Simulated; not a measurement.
# A CdS/MgSe heterostructure: alignment and tunnelling, part 2 of 5

Wanted: offsets, T(E) and decay with thickness for CdS/MgSe. The lead is CdS zinc blende(001) and the layer set into it MgSe zinc blende(001), on a common net of side 4.243 Å (+1.0 % and +0.0 % against typed lattice constants near PBE's). Layer spacings come from each crystal relaxed along the normal on that net, and the joins take bond lengths estimated from both crystals. The first steps treat the bulk crystals alone. r2SCAN has lattice constants of its own, so the true strain differs.

r2SCAN DFT, plane waves, PAW files (the session's first sound run).

So far. Step 3 (Band edges, strain 0.0001, crystal MgSe zinc …): The searched edges give 3.27 eV, as on the mesh.

### 4. Relaxing along the normal, strain 0.0102, crystal CdS zinc blende(001)

System of this step: CdS. It takes space group I-4m2 (No. 119, tetragonal). Conventional cell: a = 4.243 Å, b = 4.243 Å, c = 5.898 Å, α = 90.00°, β = 90.00°, γ = 90.00°. Nearest to Cd lie 4 S at 2.58 Å. Nearest to S lie 4 Cd at 2.58 Å. Farther neighbours and most contacts between anions are not listed.

The crystal is held to the common net and relaxed along the normal.

input.yaml reads:

```yaml
crystal:
  lattice:
    - [4.243, 0.0, 0.0]
    - [0.0, 4.243, 0.0]
    - [0.0, 0.0, 5.8976442984]
  atoms:
    - { symbol: Cd, position: [0.0, 0.0, 0.0] }
    - { symbol: S, position: [0.5, 0.0, 0.25] }
    - { symbol: Cd, position: [0.5, 0.5, 0.5] }
    - { symbol: S, position: [0.0, 0.5, 0.75] }
kpoints:
  mp_grid: { grid: [6, 6, 4] }
scf:
  occupations: { method: fixed }
  max_iter: 120
hamiltonian:
  xc: r2scan
output: {}
relax:
  f_tol: 0.01
  max_steps: 40
  cell: { fix: [a, b, angles] }
```

Started as:

```bash
dft run input.yaml --threads 4 --pin off --max-ram 10240MiB --backend cpu --events-out ev --progress --plain --runs-dir out
```

Numbers of over 12 decimals in the logs are rounded to 6 here.

The program printed:

```text
[...]
Crystal: 4 atoms, lattice volume = 106.176 Å³
Basis set: ecut = 500 eV, 2709 PW (Γ), exchange–correlation on 128×128×180 points (64 copies of the dense FFT grid, shifted against one another)
Bands: 32, of which v1, the nominal top of the filled ones, is band 26 counted from 1 (25 counted from 0)
Symmetry: 16 space group operations
[...]
k-points: 30 of 144 (time reversal used)
[...]
SCF iter   1: F=—  HF=-18351.161303 eV  |F-HF|=—  |Δ(HF+E_count)|=         —  Δρ=5.82e-3  dr2=1.88e-2  dr2_τ=3.06e-2  ethr=1.77e-3  ⟨swp⟩=5.0  Hψ=3266  notcnv=0  defer=117
[...]
SCF iter   7: F=-18351.181378 eV  HF=-18351.181378 eV  |F-HF|=1.02e-9  |Δ(HF+E_count)|=   1.17e-7  Δρ=2.32e-6  dr2=6.59e-9  dr2_τ=9.45e-10  ethr=1.92e-10  ⟨swp⟩=4.0  Hψ=3069  notcnv=0
SCF 1 converged in 7 iterations: F = -18351.181378 eV  dr2 = 6.59e-9
[...]
relax step   1: F+E_penalty+E_count = -18351.18137836 eV  Δ(F+E_penalty+E_count) = +0.000e0 eV  max|allowed force component| = 3.469e-17 eV/Å  Δτ_max = 0.0000 Å  P = -2.454 GPa  Ω = 106.176 Å³  fix = [a, b, alpha, beta, gamma]  reactions: a -2.568, b -2.568 GPa  (7 SCF iters, dr2 threshold 1.00e-7 eV, accepted)
Crystal: 4 atoms, lattice volume = 103.010 Å³
Basis set: ecut = 500 eV, 2589 PW (Γ), exchange–correlation on 128×128×180 points (64 copies of the dense FFT grid, shifted against one another)
[...]
SCF iter   7: F=-18351.207869 eV  HF=-18351.207869 eV  |F-HF|=8.17e-8  |Δ(HF+E_count)|=   1.82e-7  Δρ=1.95e-5  dr2=3.90e-7  dr2_τ=8.80e-9  ethr=7.69e-10  ⟨swp⟩=3.0  Hψ=3394  notcnv=0
SCF 2 converged in 7 iterations: F = -18351.207869 eV  dr2 = 3.90e-7
relax step   2: F+E_penalty+E_count = -18351.20786908 eV  Δ(F+E_penalty+E_count) = -2.649e-2 eV  max|allowed force component| = 7.806e-17 eV/Å  Δτ_max = 0.0000 Å  P = -0.900 GPa  Ω = 103.010 Å³  energy of the carried Pulay correction = +9.335e-4 eV  fix = [a, b, alpha, beta, gamma]  reactions: a -1.175, b -1.175 GPa  (7 SCF iters, dr2 threshold 4.00e-7 eV, accepted)
Crystal: 4 atoms, lattice volume = 102.422 Å³
Basis set: ecut = 500 eV, 2573 PW (Γ), exchange–correlation on 128×128×180 points (64 copies of the dense FFT grid, shifted against one another)
[...]
SCF iter   6: F=-18351.208667 eV  HF=-18351.208667 eV  |F-HF|=2.89e-8  |Δ(HF+E_count)|=   4.59e-8  Δρ=1.02e-5  dr2=1.05e-7  dr2_τ=3.17e-9  ethr=5.84e-10  ⟨swp⟩=4.0  Hψ=2820  notcnv=0
SCF 3 converged in 6 iterations: F = -18351.208667 eV  dr2 = 1.05e-7
relax step   3: F+E_penalty+E_count = -18351.20866717 eV  Δ(F+E_penalty+E_count) = -7.981e-4 eV  max|allowed force component| = 1.427e-16 eV/Å  Δτ_max = 0.0000 Å  P = -0.587 GPa  Ω = 102.422 Å³  energy of the carried Pulay correction = +1.110e-3 eV  fix = [a, b, alpha, beta, gamma]  reactions: a -0.885, b -0.885 GPa  (6 SCF iters, dr2 threshold 3.04e-7 eV, accepted)
[...]
SCF iter   5: F=-18351.207752 eV  HF=-18351.207752 eV  |F-HF|=1.46e-11  |Δ(HF+E_count)|=  4.00e-11  Δρ=1.25e-7  dr2=1.49e-11  dr2_τ=4.38e-12  ethr=1.00e-12  ⟨swp⟩=4.0  Hψ=3180  notcnv=0
SCF 4 converged in 5 iterations: F = -18351.207752 eV  dr2 = 1.49e-11
relax step   4: F+E_penalty+E_count = -18351.20775161 eV  Δ(F+E_penalty+E_count) = +9.156e-4 eV  max|allowed force component| = 1.392e-16 eV/Å  Δτ_max = 0.0000 Å  P = -0.594 GPa  Ω = 102.422 Å³  fix = [a, b, alpha, beta, gamma]  reactions: a -0.889, b -0.889 GPa  stress off target by 4.32e-3 GPa on what of the cell is left free  SCF on the basis re-selected at this cell (its energy is not comparable with the rows above)  (5 SCF iters)
[...]
SCF converged after 5 iterations
Free energy (F): -18351.207752 eV
[...]
Internal energy: -18351.207752 eV  (E = F + TS)
E sigma→0 (E₀):  -18351.207752 eV
Fermi energy:    6.294213 eV
[...]
--- Stress (GPa, compression-positive) ---
       -0.889417       0.000000       0.000000
        0.000000      -0.889417       0.000000
        0.000000       0.000000      -0.004321
  P = ⅓ Tr σ = -0.5944 GPa (-5.944 kbar)
--- Relaxed structure (3 steps of the walk, 3 accepted, 1 SCFs on fresh bases) ---
[...]
cell:  # Å, volume = 102.4219 Å³
    - [4.243, 0.0, 0]
    - [0.0, 4.243, 0]
    - [0, 0, 5.689141]
  atoms:
    - { symbol: Cd, position: [0, 0, 0] }
    - { symbol: S, position: [0.5, 0, 0.25] }
    - { symbol: Cd, position: [0.5, 0.5, 0.5] }
    - { symbol: S, position: [0, 0.5, 0.750000] }
```

Run time: 14 s. Hardware: 4 threads of Arm Neoverse V2, shared host; peak memory 0.56 GiB.

The steps of the relaxation:

```tsv
step	energy less that of the first step (eV)	largest force component (eV/Å)	pressure (GPa)	volume (Å³)
1	0.0000	0.0000	-2.45	106.18
2	-0.0265	0.0000	-0.90	103.01
3	-0.0273	0.0000	-0.59	102.42
4*	-0.0264	0.0000	-0.59	102.42
```

Relaxation steps marked * repeat the geometry before them on a plane-wave basis chosen anew for their cell, so energy and pressure can jump there.

The run keeps the 16 symmetry operations that it works with, so distortions that break them were not tested.

```tsv
conventional cell, symmetrised	before	after	change
a (Å)	4.243	4.243	+0.0 %
b (Å)	4.243	4.243	+0.0 %
c (Å)	5.898	5.689	-3.5 %
volume (Å³/atom)	26.54	25.61	-3.5 %
```

The relaxed structure:

```xyz
4
Lattice="4.2430 0.0000 0.0000 0.0000 4.2430 0.0000 0.0000 0.0000 5.6891" Properties=species:S:1:pos:R:3 pbc="T T T"
Cd    0.0000    0.0000    0.0000
S     2.1215    0.0000    1.4223
Cd    2.1215    2.1215    2.8446
S     0.0000    2.1215    4.2669
```

This step gave:

- free energy: -18351.2078 eV
- Fermi energy: 6.294 eV
- pressure: -0.5944 GPa

The cell shrank by 3.5 % in volume.

### 5. Band edges, strain 0.0102, crystal CdS zinc blende(001)

The band edges of the next crystal.

input.yaml: that of step 4 with these lines changed.

```diff
@@ -4,3 +4,3 @@
     - [0.0, 4.243, 0.0]
-    - [0.0, 0.0, 5.8976442984]
+    - [0.0, 0.0, 5.6891405323]
   atoms:
@@ -12,2 +12,3 @@
   mp_grid: { grid: [6, 6, 4] }
+  band_path: { path: [VBM, CBM], npoints: 24 }
 scf:
@@ -17,6 +18,7 @@
   xc: r2scan
-output: {}
-relax:
-  f_tol: 0.01
-  max_steps: 40
-  cell: { fix: [a, b, angles] }
+output:
+  eigenvalues: true
+checkpoint:
+  write: CdS.run
+  compress: false
+  write_wavefunctions: false
```

The program printed:

```text
[...]
Crystal: 4 atoms, lattice volume = 102.422 Å³
Basis set: ecut = 500 eV, 2573 PW (Γ), exchange–correlation on 128×128×180 points (64 copies of the dense FFT grid, shifted against one another)
Bands: 32, of which v1, the nominal top of the filled ones, is band 26 counted from 1 (25 counted from 0)
Symmetry: 16 space group operations
[...]
k-points: 30 of 144 (time reversal used)
[...]
SCF iter   1: F=—  HF=-18351.185439 eV  |F-HF|=—  |Δ(HF+E_count)|=         —  Δρ=5.90e-3  dr2=1.87e-2  dr2_τ=3.15e-2  ethr=1.77e-3  ⟨swp⟩=5.0  Hψ=3271  notcnv=0  defer=115
[...]
SCF iter   7: F=-18351.207752 eV  HF=-18351.207752 eV  |F-HF|=2.15e-9  |Δ(HF+E_count)|=   1.04e-7  Δρ=2.25e-6  dr2=5.31e-9  dr2_τ=8.71e-10  ethr=1.92e-10  ⟨swp⟩=8.2  Hψ=3608  notcnv=0
SCF 1 converged in 7 iterations: F = -18351.207752 eV  dr2 = 5.31e-9
[...]
SCF converged after 7 iterations
Free energy (F): -18351.207752 eV
[...]
Internal energy: -18351.207752 eV  (E = F + TS)
E sigma→0 (E₀):  -18351.207752 eV
Fermi energy:    6.294192 eV
[...]
--- Band table (eV; the first three rows and the last of 30) ---
  k-point 0: bands = [... 22 lower, 4.2627, 6.1496, 6.1496, 6.2942, 7.7180, 9.9904, 10.6128, 13.2869, ... 2 higher]
  k-point 1: bands = [... 22 lower, 4.5100, 5.3268, 5.8309, 5.8309, 8.8452, 10.2732, 10.7283, 12.4892, ... 2 higher]
  k-point 2: bands = [... 22 lower, 5.1368, 5.1368, 5.1368, 5.1368, 10.2008, 10.2008, 11.2835, 11.2835, ... 2 higher]
  k-point 29: bands = [... 22 lower, 4.0224, 4.0224, 4.1112, 4.1112, 12.0919, 12.0919, 12.1361, 12.1361, ... 2 higher]
```

Run time: 13 s. Hardware: 4 threads; peak memory 0.55 GiB; 52 s of CPU time.

This step gave:

- gap on the k-mesh: 1.424 eV
- gap on path: 1.424 eV, by band count; negative where bands overlap

Levels at VBM (eV): -7.99, -7.99, -7.96, -7.77, -7.65, -7.65, -7.53, -7.51, -7.43, -7.02, -3.70, -2.03, -2.03, -0.14, -0.14, 0.00, 1.42, 3.70, 4.32, 6.99, 6.99, 7.00.

The searched edges give 1.42 eV, as on the mesh.

### 6. T(E) of the stack, stack CdS 12 / MgSe 2, barrier thickness 3.07 Å

This step: r2SCAN DFT, plane waves, PAW files; ballistic transmission by layer matching, the first crystal as both leads.

System of this step: CdS (12) / MgSe (2). The cell holds 14 atoms: 6 Cd, 6 S, 1 Mg and 1 Se. Cell: a = 4.243 Å, b = 4.243 Å, c = 20.215 Å, α = 84.0°, β = 84.0°, γ = 90.0°. Regions: 0: CdS, 12 atoms (6 Cd and 6 S); 1: MgSe, 2 atoms (1 Mg and 1 Se). The structure's axis is c.

The layer is set into the first crystal, whose middle serves as both leads. T(E) is solved over a window about the lead's gap, at the wavevectors (0, 0).

input.yaml reads:

```yaml
crystal:
  lattice:
    - [4.243, 0.0, 0.0]
    - [0.0, 4.243, 0.0]
    - [2.1215, 2.1215, 19.9913615531]
  atoms:
    - { symbol: Cd, position: [0.0, 0.0, 0.0] }
    - { symbol: S, position: [0.4644275071, -0.0355724929, 0.0711449858] }
    - { symbol: Cd, position: [0.4288550142, 0.4288550142, 0.1422899715] }
    - { symbol: S, position: [-0.1067174786, 0.3932825214, 0.2134349573] }
    - { symbol: Cd, position: [-0.1422899715, -0.1422899715, 0.2845799431] }
    - { symbol: S, position: [0.3221375356, -0.1778624644, 0.3557249288] }
    - { symbol: Cd, position: [0.2865650427, 0.2865650427, 0.4268699146] }
    - { symbol: S, position: [-0.2490074502, 0.2509925498, 0.4980149003] }
    - { symbol: Cd, position: [-0.2845799431, -0.2845799431, 0.5691598861] }
    - { symbol: S, position: [0.1798475641, -0.3201524359, 0.6403048719] }
    - { symbol: Cd, position: [0.1442750712, 0.1442750712, 0.7114498576] }
    - { symbol: S, position: [-0.3912974217, 0.1087025783, 0.7825948434] }
    - { symbol: Mg, position: [-0.423275999, -0.423275999, 0.8465519981] }
    - { symbol: Se, position: [0.0400088103, -0.4599911897, 0.9199823794] }
kpoints:
  mp_grid: { grid: [6, 6, 1] }
scf:
  occupations: { method: fixed }
  max_iter: 120
hamiltonian:
  xc: r2scan
output:
  eigenvalues: true
  transmission:
    leads: [[5, 7]]
    kpoints: [[0.0, 0.0]]
    e_range: [-1.5, 3.4]
    de: 0.06
  write_potential: true
  write_density: true
  volumetric_format: npy
```

The program printed:

```text
Warning: crystal.symmetry: narrowed to the stabiliser of the k-point mesh — unitary ops 4 → 1; excluded 3 operations that carry a point of the 6×6×1 mesh (shift [0, 0, 0]) off the mesh (the run samples exactly the mesh kpoints.mp_grid names, as under crystal.symmetry.detect: false, and its converged state has the mesh's symmetry, not the crystal's; ε∞, the Born charges and the force constants of a linear response (`dielectric:` by the response, `phonons.method: dfpt`) are averaged over those of the crystal's operations that the state keeps within a tolerance, where `mesh_tensors`, `unaveraged_element` or `gamma_mean_max_change_ev_ang2` stands beside them; [rest of the remark cut]
[...]
Crystal: 14 atoms, lattice volume = 359.905 Å³
Basis set: ecut = 500 eV, 9121 PW (Γ), exchange–correlation on 128×128×600 points (64 copies of the dense FFT grid, shifted against one another)
Bands: 110, of which v1, the nominal top of the filled ones, is band 91 counted from 1 (90 counted from 0)
Symmetry: 1 space group operations
k-points: 20 of 36 (time reversal used)
[...]
SCF iter   1: F=—  HF=-62461.106007 eV  |F-HF|=—  |Δ(HF+E_count)|=         —  Δρ=5.84e-3  dr2=7.60e-2  dr2_τ=1.01e-1  ethr=1.77e-3  ⟨swp⟩=5.0  Hψ=6617  notcnv=0  defer=323
[...]
SCF iter   8: F=-62461.194115 eV  HF=-62461.194115 eV  |F-HF|=4.58e-9  |Δ(HF+E_count)|=   1.62e-7  Δρ=1.44e-6  dr2=8.77e-9  dr2_τ=6.73e-10  ethr=5.49e-11  ⟨swp⟩=11.2  Hψ=8998  notcnv=0
SCF 1 converged in 8 iterations: F = -62461.194115 eV  dr2 = 8.77e-9
[...]
transmission: 4 of 28 steps passed
transmission: 12 of 28 steps passed
transmission: 20 of 28 steps passed
transmission: 28 of 28 steps passed
SCF converged after 8 iterations
Free energy (F): -62461.194115 eV
[...]
Internal energy: -62461.194115 eV  (E = F + TS)
E sigma→0 (E₀):  -62461.194115 eV
Fermi energy:    5.931790 eV
[...]
--- Band table (eV; the first three rows and the last of 20) ---
  k-point 0: bands = [... 87 lower, 5.5946, 5.8233, 5.8991, 5.9318, 7.5647, 8.7697, 9.0086, 9.7572, ... 15 higher]
  k-point 1: bands = [... 87 lower, 5.5336, 5.6498, 5.7166, 5.7442, 8.4226, 8.9559, 9.2578, 10.0804, ... 15 higher]
  k-point 2: bands = [... 87 lower, 5.3316, 5.3792, 5.4461, 5.4987, 9.2646, 9.3963, 9.5789, 9.7814, ... 15 higher]
  k-point 19: bands = [... 87 lower, 4.1349, 4.2273, 4.3105, 4.3747, 9.7560, 10.0539, 10.1314, 10.5626, ... 15 higher]
--- Transmission ---
  basis      : 185 plane waves across, 28 finite elements along
  points     : 1, as listed
  energies   : 82 from -1.500000 to 3.360000 eV about the Fermi level, 0.060000 eV apart; the leads are filled to 0.816441 eV, and channels, transmission and decay are at 0.840000 eV
  crystal 0  : Cd1S1, at the sites [5, 7], period 2.8446 Å, over 17.07 Å; its Hamiltonian steps by up to 12.6 meV
    offset         : up to 0.0000 Å between an atom of the period and one for which it stands
    channels       : 0.000000e0 a spin
    conductance    : none, the energies end too early or step too widely for 300 K: set another output.transmission.e_range or a lower de, or, where they end at an eighth of basis.ecutwfc, a higher one
    slowest decay  : 0.1190 /Å at (0.0000, 0.0000)
  junction   : crystal 0 to crystal 0, 8.48 to 25.63 Å
    transmission   : 0.000000e0 a spin
[...]
```

Elapsed: 49 s, on 4 threads; peak memory 2.1 GiB; 3.2 min of CPU time.

A gap read on the k-mesh alone can miss the band edges.

Numbers from this step:

| Quantity | Value |
| --- | --- |
| free energy | -62461.1941 eV |
| Fermi energy | 5.932 eV |
| gap on the k-mesh | 1.633 eV |
| potential step in the lower lead | 12.6 meV |
| slowest decay in the lead, at its filling level | 0.119 Å⁻¹ |

One spin. Table of transmission, mean over the listed wavevectors by energy, zero at the highest filled level on the SCF mesh:

```tsv
energy (eV)	transmission, mean over the listed wavevectors
-1.380	1.55
-1.200	1.65
-1.020	1.75
-0.780	1.85
-0.600	1.89
-0.480	1.90
-0.420	1.90
-0.180	1.67
0.000	0.667
0.180	0
0.420	0
0.600	0
0.780	0
1.020	0
1.200	0
1.380	0
1.620	0.480
1.800	0.659
1.980	0.732
2.220	0.779
2.400	0.800
2.580	0.813
2.820	0.823
3.000	0.826
3.180	0.825
```

Lower lead, k parallel (0, 0); values up to 1.5 1/Å, a degenerate pair printed once or twice; energies at which all values exceed this have no row. Im kz of the slowest decaying states against energy, zero at the highest filled level on the SCF mesh:

```tsv
energy (eV)	decay 1 (Å⁻¹)	decay 2 (Å⁻¹)	decay 3 (Å⁻¹)	decay 4 (Å⁻¹)
-1.5000	1.12	1.39	1.39	-
-1.2600	1.12	1.38	1.38	-
-1.0200	1.11	1.37	1.37	-
-0.7800	1.09	1.35	1.35	-
-0.4800	1.07	1.34	1.34	-
-0.2400	1.05	1.32	1.32	-
0.0000	0.129	0.130	1.02	1.31
0.2400	0.0800	0.253	0.253	0.949
0.4800	0.110	0.325	0.325	0.883
0.7200	0.120	0.378	0.378	0.833
1.0200	0.112	0.428	0.428	0.780
1.2600	0.0868	0.459	0.459	0.740
1.5000	0.485	0.485	0.701	0.909
1.7400	0.506	0.506	0.661	0.871
1.9800	0.524	0.524	0.622	0.832
2.2200	0.538	0.538	0.580	0.790
2.5200	0.524	0.552	0.552	0.736
2.7600	0.474	0.560	0.560	0.691
3.0000	0.417	0.566	0.566	0.642
3.2400	0.348	0.569	0.570	0.590
```

Lower lead, k parallel (0, 0). Table of Re kz of states that move upwards by energy, zero at the highest filled level on the SCF mesh:

```tsv
energy (eV)	channel 1 (Å⁻¹)	channel 2 (Å⁻¹)	channel 3 (Å⁻¹)
-1.50	-0.718	-0.718	-0.406
-1.38	-0.666	-0.666	-0.380
-1.26	-0.618	-0.618	-0.354
-1.08	-0.548	-0.548	-0.315
-0.96	-0.503	-0.503	-0.289
-0.84	-0.458	-0.458	-0.263
-0.72	-0.412	-0.412	-0.237
-0.60	-0.364	-0.364	-0.211
-0.42	-0.287	-0.287	-0.171
-0.30	-0.227	-0.227	-0.143
-0.18	-0.151	-0.151	-0.112
-0.06	-0.0771	-	-
0.00	-0.0547	-	-
0.06	-0.0168	-	-
0.18	-	-	-
0.36	-	-	-
0.48	-	-	-
0.60	-	-	-
0.72	-	-	-
0.84	-	-	-
1.02	-	-	-
1.14	-	-	-
1.26	-	-	-
1.38	-	-	-
1.50	0.0198	-	-
1.68	0.0909	-	-
1.80	0.120	-	-
1.92	0.146	-	-
2.04	0.170	-	-
2.16	0.193	-	-
2.28	0.215	-	-
2.46	0.248	-	-
2.58	0.269	-	-
2.70	0.291	-	-
2.82	0.312	-	-
2.94	0.334	-	-
3.12	0.367	-	-
3.24	0.389	-	-
3.36	0.412	-	-
```

At the listed wavevectors the lead's channels close after +0.06 eV and open again at +1.50 eV (grid energies). Its valence band reaches above the zero since the cell's top filled level lies under the lead's edge, as confinement in a finite cell can make it. At +1.70 eV, 0.2 eV over the upper of these grid energies, the mean transmission is 0.58, and at -0.14 eV it is 1.5. In the worse lead the potential repeats within 13 meV, which the program lets pass.

[end of part 2 of 5]

[Logs are printed without paths, hosts, clocks, repeated set-up lines and the standing remarks that a program may print on its own settings, such as how far it seeks lower states.]

[Hosts, paths, dates, database ids (printed as entryN), source tags and the programs' standing remarks are cut or masked in the printed files.]
